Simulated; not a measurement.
# Electron–phonon scattering in Hf2Mo in the C11b ordering, part 2 of 4

Question: is the lattice of Hf2Mo in the C11b ordering stable, and if so, what are its coupling constant and resistivity?

DFT PBE, scalar-relativistic, plane waves, PAW.

So far. Step 3 (Relaxation): The largest force is now 0.0011 eV/Å and the largest stress component 0.018 GPa. Step 4 (Relaxing tightly for phonons): The largest force is now 1.6e-4 eV/Å and the largest stress component 9.4e-4 GPa, small enough for phonons. The relaxed cell has a = 3.383, c = 10.451 Å (conventional setting).

The structure was built from a prototype and need not be the compound's stable phase.

**5. Phonons: q 2×2×2, k 6×6×6**

Couplings are defined for a stable lattice alone, so phonons come first.

The input, input.yaml:

```yaml
crystal:
  lattice:
    - [3.3829883658, 0.0, 0.0]
    - [0.0, 3.3829883658, 0.0]
    - [1.6914941829, 1.6914941829, 5.2255613082]
  atoms:
    - { symbol: Mo, position: [0.0, 0.0, 0.0] }
    - { symbol: Hf, position: [0.6482537494, 0.6482537494, 0.7034925011] }
    - { symbol: Hf, position: [0.3517462506, 0.3517462506, 0.2965074989] }
kpoints:
  mp_grid: { grid: [6, 6, 6] }
hamiltonian:
  xc: pbe
scf:
  occupations: { method: methfessel_paxton, width: 0.2 }
output:
  eigenvalues: true
phonons:
  method: dfpt
  qmesh: [2, 2, 2]
  temperatures: { t_max: 1000, t_step: 50 }
  qpath:
    path:
      - [[0.0, 0.0, 0.0], [0.5, 0.5, 0.5], [0.5, 0.5, 0.75], [0.5, 0.0, 0.5], [0.0, 0.0, 0.0], [0.0, 0.0, 0.5], [0.44761039, 0.0, 0.7238052]]
      - [[0.55238961, 0.0, 0.2761948], [0.0, 0.0, 0.0]]
      - [[0.5, 0.5, 0.5], [0.55238961, 0.44761039, 0.5]]
      - [[0.44761039, 0.44761039, 0.94761039], [0.0, 0.0, 0.5]]
    npoints: 10
```

Command:

```
$ dft run input.yaml --threads 4 --pin off --max-ram 8192MiB --backend cpu --events-out ev --progress --plain --runs-dir out
```

Numbers of over 12 decimals in the logs are rounded to 6 here.

What it wrote:

```text
Warning: phonons: the dynamical matrix that this run interpolates holds no multipole term above the dipole-dipole one, and a site of this crystal is no centre of inversion, so its interpolated transverse optical and acoustic branches and sound speeds can stay off near Gamma, and the density of states and the thermodynamics with them. What a run solves at a wave vector of phonons.qpoints, Gamma apart, where the deck admits one, is free of this, and under fd what a larger phonons.supercell samples
[...]
Crystal: 3 atoms, lattice volume = 59.805 Å³
Basis set: ecut = 420 eV, 1181 PW (Γ), exchange–correlation on 80×80×80 points (8 copies of the dense FFT grid, shifted against one another)
Bands: 40, of which v1, the nominal top of the filled ones, is band 33 counted from 1 (32 counted from 0)
Symmetry: 16 space group operations
k-points: 30 of 216
[...]
SCF iter   1: F=—  HF=-36398.743947 eV  |F-HF|=—  |Δ(HF+E_count)|=         —  Δρ=9.94e-3  dr2=1.66e-1  ethr=1.77e-3  ⟨swp⟩=4.3  Hψ=3643  notcnv=0
[...]
SCF iter  10: F=-36398.728941 eV  HF=-36398.728941 eV  |F-HF|=0.00e0  |Δ(HF+E_count)|=  4.37e-11  S|Δr|=    0.00e0  Δρ=5.71e-8  dr2=2.12e-12  ethr=1.00e-12  ⟨swp⟩=10.0  Hψ=6462  notcnv=0
SCF 1 converged in 10 iterations: F = -36398.728941 eV  dr2 = 2.12e-12
[...]
SCF iter   1: F=—  HF=-36398.728952 eV  |F-HF|=—  |Δ(HF+E_count)|=         —  Δρ=3.12e-7  dr2=5.11e-11  ethr=1.35e-8  ⟨swp⟩=3.4  Hψ=7340  notcnv=0
eigensolver tolerance schedule: the retry pair's looser diagonalisation over-reported the residual by 174718.73 of it (diagonalisation noise at 3.21 of the residual, at the tolerance the schedule requests for it); recorded, not acted on — ethr = c·dr2/N_el stays at c = 1.0e-1
[...]
SCF iter   2: F=—  HF=-36398.728941 eV  |F-HF|=—  |Δ(HF+E_count)|=   1.10e-5  S|Δr|=    0.00e0  Δρ=1.77e-7  dr2=1.37e-11  ethr=1.00e-12  ⟨swp⟩=3.4  Hψ=3178  notcnv=0
SCF iter   3: F=-36398.728941 eV  HF=-36398.728941 eV  |F-HF|=0.00e0  |Δ(HF+E_count)|=  7.28e-12  S|Δr|=    0.00e0  Δρ=1.15e-7  dr2=6.57e-12  ethr=1.00e-12  ⟨swp⟩=5.1  Hψ=3837  notcnv=0
SCF 2 converged in 3 iterations: F = -36398.728941 eV  dr2 = 6.57e-12
phonons: the bands overlap, so this run is a metal and interpolates without the dipole-dipole term. If the crystal is really an insulator or semiconductor, its LO-TO splitting is missing
NSCF: frozen V_eff on 30 k-points
[...]
DFPT response loops at q = (0, 0, 0) (fractional): preconditioner auto → Kerker (q_TF=auto, 2.773 Å⁻¹) (partly filled bands, converged f_vac=0.000); β = 1.00, the filter's whole step (`scf.mixing.beta` (0.50) is not read by the response loops under this deck's `scf.mixing.preconditioner`; to damp them name `kerker` or `kerker_dos`, under which they read `scf.mixing.beta`, and type it under 1.00, their step now; both keys bind the ground state too); Broyden in place of MSR1
[...]
SCF converged after 10 iterations
Stability not checked: this state was not tested for a lower state beside it, because cold or Methfessel-Paxton smearing, or corrected tetrahedra, fill the levels in a way that the test cannot read (fill_not_monotonic; see scf.lower_state_search)
Free energy (F): -36398.728941 eV
[...]
Internal energy: -36398.728440 eV  (E = F + TS)
E sigma→0 (E₀):  -36398.728815 eV
Entropy (-TS):   -0.000500 eV (-0.167 meV/atom)
Fermi energy:    19.895494 eV
[...]
--- Band table (eV; the first three rows and the last of 30) ---
  k-point 0: bands = [... 29 lower, 17.5844, 18.8758, 20.1643, 20.2360, 20.2360, 22.6600, 22.7582, 22.7582, ... 3 higher]
  k-point 1: bands = [... 29 lower, 17.2901, 19.2485, 20.2032, 20.2139, 20.2139, 21.9854, 21.9854, 23.0560, ... 3 higher]
  k-point 2: bands = [... 29 lower, 16.9373, 20.0991, 20.1706, 20.1706, 20.2869, 21.4614, 21.4614, 22.3316, ... 3 higher]
  k-point 29: bands = [... 29 lower, 18.5990, 18.8104, 18.9028, 19.2265, 20.6110, 21.2797, 22.4383, 22.4388, ... 3 higher]
--- Phonons (Γ-DFPT): 4 representative perturbations + reference (Σ response iterations 13) ---
  ASR residual: 1.744e-4 → 0.000e0 eV/Å²; symmetrization residual: 1.488e-6 eV/Å²
  ASR residual per site (eV/Å²): 1.74e-4 6.28e-5 6.28e-5
  Γ frequencies (cm⁻¹): 0.00 0.00 0.00 84.02 84.02 144.01 156.88 157.93 157.93
--- Phonons (arbitrary-q DFPT): 4 irreducible q on the 2×2×2 mesh ---
  q = [0.0000, 0.0000, 0.0000] (star 1, of the zone-centre solve; hermiticity 3.13e-7, symmetrization 2.77e-12): -0.00 0.00 0.00 84.02 84.02 144.01 156.88 157.93 157.93
  q = [0.0000, 0.0000, -0.5000] (star 1, 4 solved perturbations in 152 linear systems a pass and spin channel, the states on 46 of 216 k-point pairs; hermiticity 2.40e-5, symmetrization 7.19e-6): 46.67 46.67 69.38 69.38 80.01 114.87 131.50 160.62 160.62
  q = [0.0000, -0.5000, 0.0000] (star 4, 6 solved perturbations on 68 of 216 k-point pairs; hermiticity 8.65e-6, symmetrization 8.05e-6): -67.64 69.62 78.76 88.29 90.17 116.55 116.81 152.30 188.38
[...]
sum rule: each row above includes the acoustic sum rule's correction from the zone centre's row sums; it moved no ω² by more than (0.70 cm⁻¹)²
  mesh force constants: q→R imaginary residual 1.69e-17; ASR residual 1.744e-4 → 0.000e0 eV/Å²; symmetrization residual 2.665e-15 eV/Å²
  interpolated dispersion: 94 rows × 9 modes
  density of states and harmonic sums: on the 20×20×12 q-mesh, interpolated from the force constants of a 2×2×2 supercell (no non-analytic term)
  largest difference from the sums on the solved wave vectors: F 9.91e-2 eV, S 1.34e-4 and C_V 3.51e-5 eV/K
  zero-point energy: 0.055820 eV/cell   skipped modes (ω ≤ 0): 455, of them read as no rigid motion or as one in doubt: 452 (4.746e-1 modes/cell left out, lowest -73.74 cm⁻¹)   left out of the sums: 5.28e-2 of the cell's modes: C_V's classical limit lies that fraction below 3 k_B per atom; for a crystal, a wire or a layer, F and S can be off by more, and a phonons.interpolated_qmesh denser along its periods is the remedy for the sampling
```

The job ended after 84 s (4 threads of Arm Neoverse V1, shared host; peak memory 0.91 GiB).

Numbers from this step:

```yaml
share_of_imaginary_modes_in_the_plain_interpolation_between_solved_wavevectors: 0.0519
highest_frequency_solved_or_plainly_interpolated: 188.4 cm⁻¹
```

Solved on the 2×2×2 mesh alone; all other wavevectors are interpolated. The phonon branches at the labelled points (cm⁻¹):

```tsv
point	branch 1	branch 2	branch 3	branch 4	branch 5	branch 6	branch 7	branch 8	branch 9
Γ	0	0	0	84	84	144	157	158	158
halfway	59	74	76	77	80	96	131	170	171
X	30	47	75	82	85	107	132	180	181
halfway	41	51	70	84	85	98	136	180	181
P	54	60	60	85	85	88	139	181	181
halfway	-31	70	77	83	86	101	128	167	185
N	-68	70	79	88	90	116	117	152	188
halfway	40	45	79	89	89	101	136	156	174
Γ	0	0	0	84	84	144	157	158	158
halfway	28	28	50	79	79	128	149	159	159
M	47	47	69	69	80	115	132	161	161
halfway	39	64	67	78	90	103	123	154	174
S	-74	74	83	86	98	108	117	151	188
jump to S0	-74	74	83	86	98	108	117	151	188
halfway	40	49	82	89	90	98	134	156	175
Γ	0	0	0	84	84	144	157	158	158
jump to X	30	47	75	82	85	107	132	180	181
halfway	27	48	75	82	85	107	132	180	181
R	19	50	76	82	87	107	131	180	181
jump to G	19	50	76	82	87	107	131	180	181
halfway	-29	64	76	84	96	104	119	168	169
M	47	47	69	69	80	115	132	161	161
```

The phonon branches as a text plot (rows in cm⁻¹; labels by their first letter):

```
    183 |        ***************            *******    ***
    172 |    ****      **       *          *       **    ****
    161 |*****           **     ************       ****      ****
    150 | **               ***** *** **     ******* ***
    139 |** **      ****        * **** *           * **
    128 |  *  ******    **    ** *    * ****      * *  ***    ***
    117 |   *             ****         ***  ******        ****  *
    106 |        ***     **   *           ****** * *   *********
     96 |    ****   *  **   *****           *******     ******
     85 |*****************************  ** ******  ************
     74 |    *** ***    ********      ********** ***   **   *****
     63 |    ** *   ****     *             *    *   *    ******
     52 |   **   *****        ** *    * ****     **    **     ***
     41 |  **  *    * *        ** *    *          ** *
     30 |  *    ****   *         *   **            **  *     *
     19 | *                      *** *              ***
      8 |               *          **                 *
     -3 |*
    -14 |                     *             *
    -25 |                                               *   *
    -36 |                                        *       *
    -46 |                *                                **
    -57 |                 *                  *  *
    -68 |                  ***                **
         Γ         X P      N       Γ   M     S|S    ΓR|G       M
```

Lowest modes at the softest wavevector of the mesh. The modes at q = (0.000, 0.500, 0.000) (shares of kinetic energy by element, %) (negative means imaginary):

```tsv
mode	frequency (cm⁻¹)	Mo %	Hf %
1	-67.6	92	8
2	69.6	0	100
3	78.8	0	100
4	88.3	1	99
5	90.2	4	96
6	116.5	0	100
```

Displacements in mode 1 (-67.6 cm⁻¹), the largest set to 1, in the home cell:
```
Mo1  0.00 -0.03  1.00
Hf2  0.00 -0.11  0.11
Hf3  0.00  0.11 -0.11
```

Displacements in mode 2 (69.6 cm⁻¹), the largest set to 1, in the home cell:
```
Mo1  0.00  0.00  0.00
Hf2 -1.00  0.00  0.00
Hf3 -1.00  0.00  0.00
```

Among the solved wavevectors the lowest mode, translations apart, is -67.6 cm⁻¹, imaginary.

**6. Phonons: q 2×2×2, k 8×8×8**

An imaginary mode on so few k-points may come from the sampling, so the phonons are repeated with another k mesh.

Changes to input.yaml since step 5:

```diff
@@ -10,3 +10,3 @@
 kpoints:
-  mp_grid: { grid: [6, 6, 6] }
+  mp_grid: { grid: [8, 8, 8] }
 hamiltonian:
```

What it wrote:

```text
[...]
Crystal: 3 atoms, lattice volume = 59.805 Å³
Basis set: ecut = 420 eV, 1181 PW (Γ), exchange–correlation on 80×80×80 points (8 copies of the dense FFT grid, shifted against one another)
Bands: 40, of which v1, the nominal top of the filled ones, is band 33 counted from 1 (32 counted from 0)
Symmetry: 16 space group operations
k-points: 59 of 512
[...]
SCF iter   1: F=—  HF=-36398.764088 eV  |F-HF|=—  |Δ(HF+E_count)|=         —  Δρ=9.54e-3  dr2=1.52e-1  ethr=1.77e-3  ⟨swp⟩=4.2  Hψ=7167  notcnv=0
[...]
SCF iter  10: F=-36398.750438 eV  HF=-36398.750438 eV  |F-HF|=7.28e-12  |Δ(HF+E_count)|=  7.28e-12  S|Δr|=    0.00e0  Δρ=5.28e-8  dr2=1.99e-12  ethr=1.00e-12  ⟨swp⟩=9.8  Hψ=12508  notcnv=0
SCF 1 converged in 10 iterations: F = -36398.750438 eV  dr2 = 1.99e-12
[...]
SCF iter   4: F=-36398.750438 eV  HF=-36398.750438 eV  |F-HF|=7.28e-12  |Δ(HF+E_count)|=  7.28e-12  S|Δr|=    0.00e0  Δρ=1.12e-7  dr2=8.66e-12  ethr=1.00e-12  ⟨swp⟩=2.1  Hψ=3563  notcnv=0
SCF 2 converged in 4 iterations: F = -36398.750438 eV  dr2 = 8.66e-12
[...]
SCF converged after 10 iterations
[...]
Free energy (F): -36398.750438 eV
[...]
Internal energy: -36398.752579 eV  (E = F + TS)
E sigma→0 (E₀):  -36398.750973 eV
Entropy (-TS):   0.002141 eV (0.714 meV/atom)
Fermi energy:    19.915601 eV
[...]
--- Band table (eV; the first three rows and the last of 59) ---
  k-point 0: bands = [... 29 lower, 17.5861, 18.8792, 20.1600, 20.2328, 20.2328, 22.6632, 22.7616, 22.7616, ... 3 higher]
  k-point 1: bands = [... 29 lower, 17.3901, 19.0977, 20.1825, 20.2198, 20.2198, 22.1739, 22.1739, 22.8989, ... 3 higher]
  k-point 2: bands = [... 29 lower, 17.1029, 19.6398, 20.1888, 20.1888, 20.2393, 21.6866, 21.6866, 22.8105, ... 3 higher]
  k-point 58: bands = [... 29 lower, 18.5817, 18.9923, 18.9923, 18.9937, 20.9714, 20.9714, 22.4287, 22.4313, ... 3 higher]
[...]
ASR residual: 2.017e-4 → 0.000e0 eV/Å²; symmetrization residual: 6.984e-6 eV/Å²
  ASR residual per site (eV/Å²): 2.02e-4 6.27e-5 6.27e-5
  Γ frequencies (cm⁻¹): 0.00 0.00 0.00 90.12 90.12 140.33 147.34 148.05 148.05
--- Phonons (arbitrary-q DFPT): 4 irreducible q on the 2×2×2 mesh ---
[...]
interpolated dispersion: 94 rows × 9 modes
[...]
zero-point energy: 0.060128 eV/cell   skipped modes (ω ≤ 0): 3   left out of the sums: 6.94e-5 of the cell's modes: C_V's classical limit lies that fraction below 3 k_B per atom; for a crystal, a wire or a layer, F and S can be off by more, and a phonons.interpolated_qmesh denser along its periods is the remedy for the sampling
```

The job ended after 2.6 min (4 threads; peak memory 1.4 GiB; 10 min of CPU time).

Numbers from this step:

```
zero point energy                                                              : 0.06013 eV/cell
share of imaginary modes in the plain interpolation between solved wavevectors : 0
highest frequency, solved or plainly interpolated                              : 193.0 cm⁻¹
Debye temperature (second moment)                                              : 214 K
```

Solved on the 2×2×2 mesh alone; all other wavevectors are interpolated. The phonon branches at the labelled points (cm⁻¹):

```tsv
point	branch 1	branch 2	branch 3	branch 4	branch 5	branch 6	branch 7	branch 8	branch 9
Γ	0	0	0	90	90	140	147	148	148
halfway	80	82	84	84	89	106	130	169	170
X	63	72	81	89	94	116	135	182	183
halfway	66	76	77	91	94	111	138	182	183
P	71	71	80	93	93	105	140	182	182
halfway	62	82	82	96	96	108	131	166	188
N	47	82	86	89	102	123	123	146	193
halfway	45	61	84	93	95	113	132	149	172
Γ	0	0	0	90	90	140	147	148	148
halfway	18	18	50	79	79	129	139	151	151
M	36	36	62	62	81	121	121	153	153
halfway	51	60	75	81	90	116	120	147	171
S	22	85	87	96	109	111	126	144	192
jump to S0	22	85	87	96	109	111	126	144	192
halfway	47	68	90	94	95	111	131	150	175
Γ	0	0	0	90	90	140	147	148	148
jump to X	63	72	81	89	94	116	135	182	183
halfway	63	72	81	89	94	116	135	182	182
R	62	73	82	89	95	116	134	182	182
jump to G	62	73	82	89	95	116	134	182	182
halfway	43	74	76	90	101	116	120	164	166
M	36	36	62	62	81	121	121	153	153
```

The phonon branches as a text plot (rows in cm⁻¹; labels by their first letter):

```
    189 |               ******               *****
    181 |       ********      **                  *    ***
    173 |     **       **       *           *            ***
    165 |    *                             *       **      ***
    157 |  **            **      **    ****          *       ****
    149 |***               ************   **   ********
    141 |***        ***          ******     ***     ***
    133 |  *********   **      ****  **            * * **
    125 |   *            ******        ***  ******* *    **     *
    117 |         **      *   * *        ****  *** *   **********
    109 |    ** **  **   *     *             ******       **
    101 |      **     **********            *  *        **  *
     92 |****************************        ************ ****
     84 |     *****   ***********    *  ** ** *  *     ***** ** *
     76 |    ****  ******    *        **  **** ** **   *********
     68 |    *  *** *****     **       *  * *    *           * **
     60 |   *      *     *    * **      **       *  *  **     *
     52 |   *             *  * *      *    *    * **     *
     44 |  *               **   **        * *       **    ******
     36 |  *                      *     **     *   *            *
     28 |                        **  * *     *      **
     20 | *                       **  *       *      **
     12 |                          ***                *
      4 |*                          *
         Γ         X P      N       Γ   M     S|S    ΓR|G       M
```

Lowest modes at the softest wavevector of the mesh. Modes at q = (0.000, 0.000, 0.500), with each element's share of the kinetic energy:

```tsv
mode	frequency (cm⁻¹)	Mo %	Hf %
1	35.6	0	100
2	35.6	0	100
3	62.0	39	61
4	62.0	39	61
5	81.4	18	82
6	120.7	82	18
```

Displacements in mode 1 (35.6 cm⁻¹), the largest set to 1, in the home cell (x, y, z of the real part, then of the imaginary part):
```
Mo1  0.00  0.00  0.00  0.00  0.00  0.00
Hf2 -0.15 -1.00  0.00 -0.31  0.05  0.00
Hf3 -0.15 -1.00  0.00 -0.31  0.05  0.00
```

Displacements in mode 5 (81.4 cm⁻¹), the largest set to 1, in the home cell:
```
Mo1  0.00  0.00  0.91
Hf2  0.00  0.00 -1.00
Hf3  0.00  0.00  1.00
```

Among the solved wavevectors the lowest mode, translations apart, is 35.6 cm⁻¹, so these are real on this k mesh.

Between step 5 and this run (k-mesh 8×8×8) the value for the highest frequency, solved or plainly interpolated moves from 188 cm⁻¹ to 193 cm⁻¹ (+2 %).

(Continued in part 3 of 4.)

[Logs are printed without paths, hosts, clocks, repeated set-up lines and the standing remarks that a program may print on its own settings, such as how far it seeks lower states.]

[Hosts, paths, dates, database ids (printed as entryN), source tags and the programs' standing remarks are cut or masked in the printed files.]
